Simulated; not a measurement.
# Simulated STM of Ta(100)-c(2x2)-In, hollow site, part 2 of 2

Aim: Tersoff-Hamann images and vacuum spectra of Ta(100)-c(2x2)-In, hollow site.

Plane-wave DFT, PBE, built-in PAW (the session's first sound run).

So far, work function, upper face (eV): step 2 (relaxing the slab, PBE) 4.33; step 3 (images and spectra, PBE) 4.35; step 4 (another functional: hamiltonian.xc = "r2scan") 4.53.

## 5. Another functional: hamiltonian.xc = "rpbe"

This step: plane-wave DFT, RPBE, built-in PAW; Tersoff-Hamann images, but for the change named below.

The geometry is kept and the functional is RPBE; other changes against the main runs: but for the change named below files.

Contents of input.yaml:

```yaml
crystal:
  lattice:
    - [4.6810468915, 0.0, 0.0]
    - [0.0, 4.6810468915, 0.0]
    - [0.0, 0.0, 25.7753946274]
  atoms:
    - { symbol: Ta, position: [0.0, 0.0, 0.3297718667] }
    - { symbol: Ta, position: [0.5, 0.5, 0.3297718667] }
    - { symbol: Ta, position: [0.0, 0.5, 0.3939803889] }
    - { symbol: Ta, position: [0.5, 0.0, 0.3939803889] }
    - { symbol: Ta, position: [0.0, 0.0, 0.458171875] }
    - { symbol: Ta, position: [0.5, 0.5, 0.458171875] }
    - { symbol: Ta, position: [0.0, 0.5, 0.522747161] }
    - { symbol: Ta, position: [0.5, 0.0, 0.524245959] }
    - { symbol: Ta, position: [0.0, 0.0, 0.5830199529] }
    - { symbol: Ta, position: [0.5, 0.5, 0.5830199529] }
    - { symbol: In, position: [0.5, 0.0, 0.6537026737] }
kpoints:
  mp_grid: { grid: [14, 14, 1] }
hamiltonian:
  xc: rpbe
scf:
  occupations: { method: fermi_dirac, width: 0.05 }
  convergence: { dr2_threshold: 1.0e-09 }
  n_extra_bands: 23
efield:
  axis: 3
  dipole_correction: true
  ramp_position: 0.97
  ramp_width: 0.06
output:
  band_densities: [{ e_range: [-0.7, 0] }, { e_range: [0, 0.7] }]
  write_potential: true
  write_density: true
  volumetric_format: npy
```

Run with:

```console
> dft run input.yaml --threads 4 --pin off --max-ram 6144MiB --backend cpu --events-out ev --progress --plain --runs-dir out
```

The job ended after 2.5 min (4 threads of Arm Neoverse N1, shared host; peak memory 2.6 GiB).

This step gave:

| Property | Result |
| --- | --- |
| energy at zero smearing | -105048.0171 eV |
| work function, upper face | 4.225 eV |
| work function, lower face | 3.896 eV |
| dipole along the normal | -0.03983 e·Å |
| decay constant at -0.7 V | 1.199 Å⁻¹ |
| decay constant at +0.7 V | 1.164 Å⁻¹ |
| step between the vacuum levels | 0.3289 eV |

Tip height over the top atom over a1 and a2. Constant current at the density 1.884e-04 e/Å^3, sample bias -0.7 V.

Ten even steps from '_' (2.33 Å) to '@' (3.33 Å):
```
++++**##%%%%@@@@@@@@@@%%%%##**++
==++****##%%@@@@@@@@@@%%##****++
====++**##%%%%%%@@%%%%%%##**++==
----==++**####%%%%%%####**++==--
::::--==++****######****++==--::
....::--==++**********++==--::..
____..::--==++++++++++==--::..__
____..::--====++++++====--::..__
____..::--==++++++++++==--::..__
....::--==++**********++==--::..
::::--==++****######****++==--::
----==++**####%%%%%%####**++==--
====++**##%%%%%%@@%%%%%%##**++==
==++****##%%@@@@@@@@@@%%##****++
++++**##%%%%@@@@@@@@@@%%%%##**++
++++**##%%@@@@@@@@@@@@@@%%##**++
```
Columns: a1 from 0 to 0.938; rows upwards: a2 from 0 to 0.938.

Tip height over the top atom over a1 and a2. Constant current at the density 1.285e-04 e/Å^3, sample bias +0.7 V.

Ten even steps from '_' (2.09 Å) to '@' (3.35 Å):
```
****####%%@@@@@@@@@@@@@@%%####**
++****##%%%%@@@@@@@@@@%%%%##****
++++**####%%%%@@@@@@%%%%####**++
====++**####%%%%%%%%%%####**++==
----==++**##############**++==--
..::--==++****######****++==--::
__..::--==++**********++==--::..
____..--==++++******++++==--..__
__..::--==++**********++==--::..
..::--==++****######****++==--::
----==++**##############**++==--
====++**####%%%%%%%%%%####**++==
++++**####%%%%@@@@@@%%%%####**++
++****##%%%%@@@@@@@@@@%%%%##****
****####%%@@@@@@@@@@@@@@%%####**
****####%%@@@@@@@@@@@@@@%%####**
```
Columns: a1 from 0 to 0.938; rows upwards: a2 from 0 to 0.938.

The work function comes to 4.23 eV, -0.12 eV from the first level.

## 6. The same run with other settings

This step: plane-wave DFT, PBE, built-in PAW; Tersoff-Hamann images.

A run with a changed input: it repeats the earlier run that gave the images with kpoints.mp_grid.grid from [14, 14, 1] to [3, 3, 1]; its output block differs too.

Edit input.yaml of step 5 so:

```diff
@@ -18,5 +18,5 @@
 kpoints:
-  mp_grid: { grid: [14, 14, 1] }
+  mp_grid: { grid: [3, 3, 1] }
 hamiltonian:
-  xc: rpbe
+  xc: pbe
 scf:
```

Run time: 12 s. Hardware: 4 threads; peak memory 0.98 GiB; 46 s of CPU time.

```csv
quantity,this run,earlier run,difference
"work function, upper face (eV)",4.283,4.350,-0.067
"work function, lower face (eV)",4.042,4.024,0.019
dipole along the normal (e·Å),-0.02915,-0.03948,0.010
decay constant at -0.7 V (Å⁻¹),1.218,1.221,-0.0026
"corrugation at -0.7 V, setpoint from 3 Å (Å)",0.8443,0.9688,-0.12
decay constant at +0.7 V (Å⁻¹),1.181,1.186,-0.0053
```

What moves beyond 0.01 in its unit (for the dipole 0.5 % and 5e-5 e·Å, for corrugations under 0.1 Å a tenth of their size): dipole along the normal (+0.0103 e·Å), corrugation at -0.7 V, setpoint from 3 Å (-0.124 Å), work function, upper face (-0.0665 eV) and work function, lower face (+0.0187 eV).

The change shows in the results, which are not taken further.

## 7. Varying the input: efield.amplitude = -0.1

Another changed input: it repeats the earlier run that gave the images with efield.amplitude to -0.1; its output block differs too.

Edit input.yaml of step 6 so:

```diff
@@ -18,3 +18,3 @@
 kpoints:
-  mp_grid: { grid: [3, 3, 1] }
+  mp_grid: { grid: [14, 14, 1] }
 hamiltonian:
@@ -30,2 +30,3 @@
   ramp_width: 0.06
+  amplitude: -0.1
 output:
```

It took 3.8 min on 4 threads; peak memory 2.6 GiB; 15 min of CPU time.

Numbers from this step:

```yaml
energy_at_zero_smearing: -104913.6620 eV
dipole_along_the_normal: -0.1841 e·Å
decay_constant_at_minus_0p7_v: 1.183 Å⁻¹
decay_constant_at_plus_0p7_v: 1.145 Å⁻¹
```

Tip height over the top atom over a1 and a2. Constant current at the density 1.871e-04 e/Å^3, sample bias -0.7 V.

Ten even steps from '0' (2.35 Å) to '9' (3.33 Å):
```
5567889999988765
4556789999987655
4456778898877654
3345677888776543
2234566777665432
1123455666554321
0012345555543210
0012344555443210
0012345555543210
1123455666554321
2234566777665432
3345677888776543
4456778898877654
4556789999987655
5567889999988765
5567899999998765
```
Columns: a1 from 0 to 0.938; rows upwards: a2 from 0 to 0.938.

Tip height over the top atom over a1 and a2. Constant current at the density 1.293e-04 e/Å^3, sample bias +0.7 V.

Ten even steps from '_' (2.12 Å) to '@' (3.35 Å):
```
****####%%@@@@@@@@@@@@@@%%####**
++****##%%%%@@@@@@@@@@%%%%##****
++++****##%%%%@@@@@@%%%%##****++
====++**####%%%%%%%%%%####**++==
----==++****##########****++==--
..::--==++****######****++==--::
__..::--==++**********++==--::..
____..--==++++******++++==--..__
__..::--==++**********++==--::..
..::--==++****######****++==--::
----==++****##########****++==--
====++**####%%%%%%%%%%####**++==
++++****##%%%%@@@@@@%%%%##****++
++****##%%%%@@@@@@@@@@%%%%##****
****####%%@@@@@@@@@@@@@@%%####**
****####%%@@@@@@@@@@@@@@%%####**
```
Columns: a1 from 0 to 0.938; rows upwards: a2 from 0 to 0.938.

```csv
quantity,this run,earlier run,difference
dipole along the normal (e·Å),-0.1841,-0.03948,-0.14
decay constant at -0.7 V (Å⁻¹),1.183,1.221,-0.038
"corrugation at -0.7 V, setpoint from 3 Å (Å)",0.9844,0.9688,0.016
decay constant at +0.7 V (Å⁻¹),1.145,1.186,-0.041
"corrugation at +0.7 V, setpoint from 3 Å (Å)",1.230,1.208,0.022
```

The applied field differs between the two, so the dipoles differ in any case.

Besides the dipole, what moves beyond 0.01 in its unit (for the dipole 0.5 % and 5e-5 e·Å, for corrugations under 0.1 Å a tenth of their size): decay constant at +0.7 V (-0.0408 Å⁻¹), decay constant at -0.7 V (-0.0377 Å⁻¹), corrugation at +0.7 V, setpoint from 3 Å (+0.0217 Å) and corrugation at -0.7 V, setpoint from 3 Å (+0.0157 Å).

## 8. Outcome

```yaml
work_function: 4.35 eV
filled_states_sample_bias_minus_0p2_v_setpoint_the_mean_density_at_3_a: corrugation 0.88 Å, highest over In
filled_states_sample_bias_minus_0p2_v_setpoint_the_mean_density_at_4p5_a: corrugation 0.49 Å, highest over In
filled_states_sample_bias_minus_0p7_v_setpoint_the_mean_density_at_3_a: corrugation 0.97 Å, highest over In
filled_states_sample_bias_minus_0p7_v_setpoint_the_mean_density_at_4p5_a: corrugation 0.56 Å, highest over In
filled_states_sample_bias_minus_1p5_v_setpoint_the_mean_density_at_3_a: corrugation 0.97 Å, highest over In
filled_states_sample_bias_minus_1p5_v_setpoint_the_mean_density_at_4p5_a: corrugation 0.57 Å, highest over In
empty_states_sample_bias_plus_0p2_v_setpoint_the_mean_density_at_3_a: corrugation 1.0 Å, highest over In
empty_states_sample_bias_plus_0p2_v_setpoint_the_mean_density_at_4p5_a: corrugation 0.59 Å, highest over In
empty_states_sample_bias_plus_0p7_v_setpoint_the_mean_density_at_3_a: corrugation 1.2 Å, highest over In
empty_states_sample_bias_plus_0p7_v_setpoint_the_mean_density_at_4p5_a: corrugation 0.70 Å, highest over In
empty_states_sample_bias_plus_1p5_v_setpoint_the_mean_density_at_3_a: corrugation 1.5 Å, highest over In
empty_states_sample_bias_plus_1p5_v_setpoint_the_mean_density_at_4p5_a: corrugation 0.83 Å, highest over In
```

What this shows: The bright spots lie over In in the filled states and over In in the empty states, with corrugations from 0.49 to 1.5 Å. Between 3 and 5 Å the density falls as exp(−2κz) with κ from 1.12 to 1.23 Å⁻¹, so the current drops by a factor of 9.3 to 12 per ångström. The Tersoff-Hamann model takes an s-wave tip and leaves out forces between tip and sample. The in-plane cell was held at the value typed in, not relaxed. Spin-orbit coupling is left out, which matters for the bands of elements this heavy.

[Logs are printed without paths, hosts, clocks, repeated set-up lines and the standing remarks that a program may print on its own settings, such as how far it seeks lower states.]

[Hosts, paths, dates, database ids (printed as entryN), source tags and the programs' standing remarks are cut or masked in the printed files.]
